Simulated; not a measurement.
### Ta2N(OH)2 MXene monolayer in a perpendicular field

The cell holds 7 atoms: 2 H, 2 O, 2 Ta and 1 N. Cell: a = 3.243 Å, b = 3.243 Å, c = 24.638 Å, α = 90.0°, β = 90.0°, γ = 120.0°. Vacuum lies along c.

```xyz
7
Lattice="3.2428 0.0000 0.0000 -1.6214 2.8084 0.0000 0.0000 0.0000 24.6375" Properties=species:S:1:pos:R:3
H     0.0000    1.8723    9.0000
O     0.0000    1.8723    9.9829
Ta    1.6214    0.9361   11.2767
N     0.0000    0.0000   12.3188
Ta    0.0000    1.8723   13.3608
O     1.6214    0.9361   14.6547
H     1.6214    0.9361   15.6375
```

```
method                                        : plane-wave DFT, PBE-D3(BJ), built-in PAW (and 2 further levels or steps)
program                                       : unnamed code
settings of one run                           : cutoff 420 eV, 18×18×1 k-mesh, smearing width 0.02585 eV, 1 layers, stack Ta2N(OH)2 MXene monolayer
cost                                          : 10 runs, 5.7 min in all on 4 threads of Intel Xeon Platinum 8259CL at 2.50GHz (Skylake/Cascade Lake), shared host (the runs of this entry)
notes                                         : The program’s warnings: xc potential rough in thin density. There is no gap over 0.03 eV, with or without the field. The first relaxation ran with spin and lost its moment, and the later runs have none; other magnetic states were not tried. Spin-orbit coupling is left out, which matters for the bands of elements this heavy. The MXene’s terminations sit over the metal atoms of its far layer; the site over carbon or nitrogen, which some compounds prefer, was not run.
gap without field                             : none
work function, upper face                     : 2.78 eV
equivalent conductor thickness, atoms held    : 11.5 Å
equivalent conductor thickness, atoms relaxed : 11.8 Å
```

The induced dipole equals that of a perfect conductor 11.53 Å thick, while the outer atoms lie 6.64 Å apart. Letting the atoms follow the field adds 0.30 Å to the equivalent conductor thickness: the ionic part of the response.

[Logs are printed without paths, hosts, clocks, repeated set-up lines and the standing remarks that a program may print on its own settings, such as how far it seeks lower states.]

[Hosts, paths, dates, database ids (printed as entryN), source tags and the programs' standing remarks are cut or masked in the printed files.]

[Maps of the electrostatic potential energy from the program leave out the sawtooth potential of an applied field or a dipole correction, so their vacuum need not be flat; planar profiles and work functions include it.]
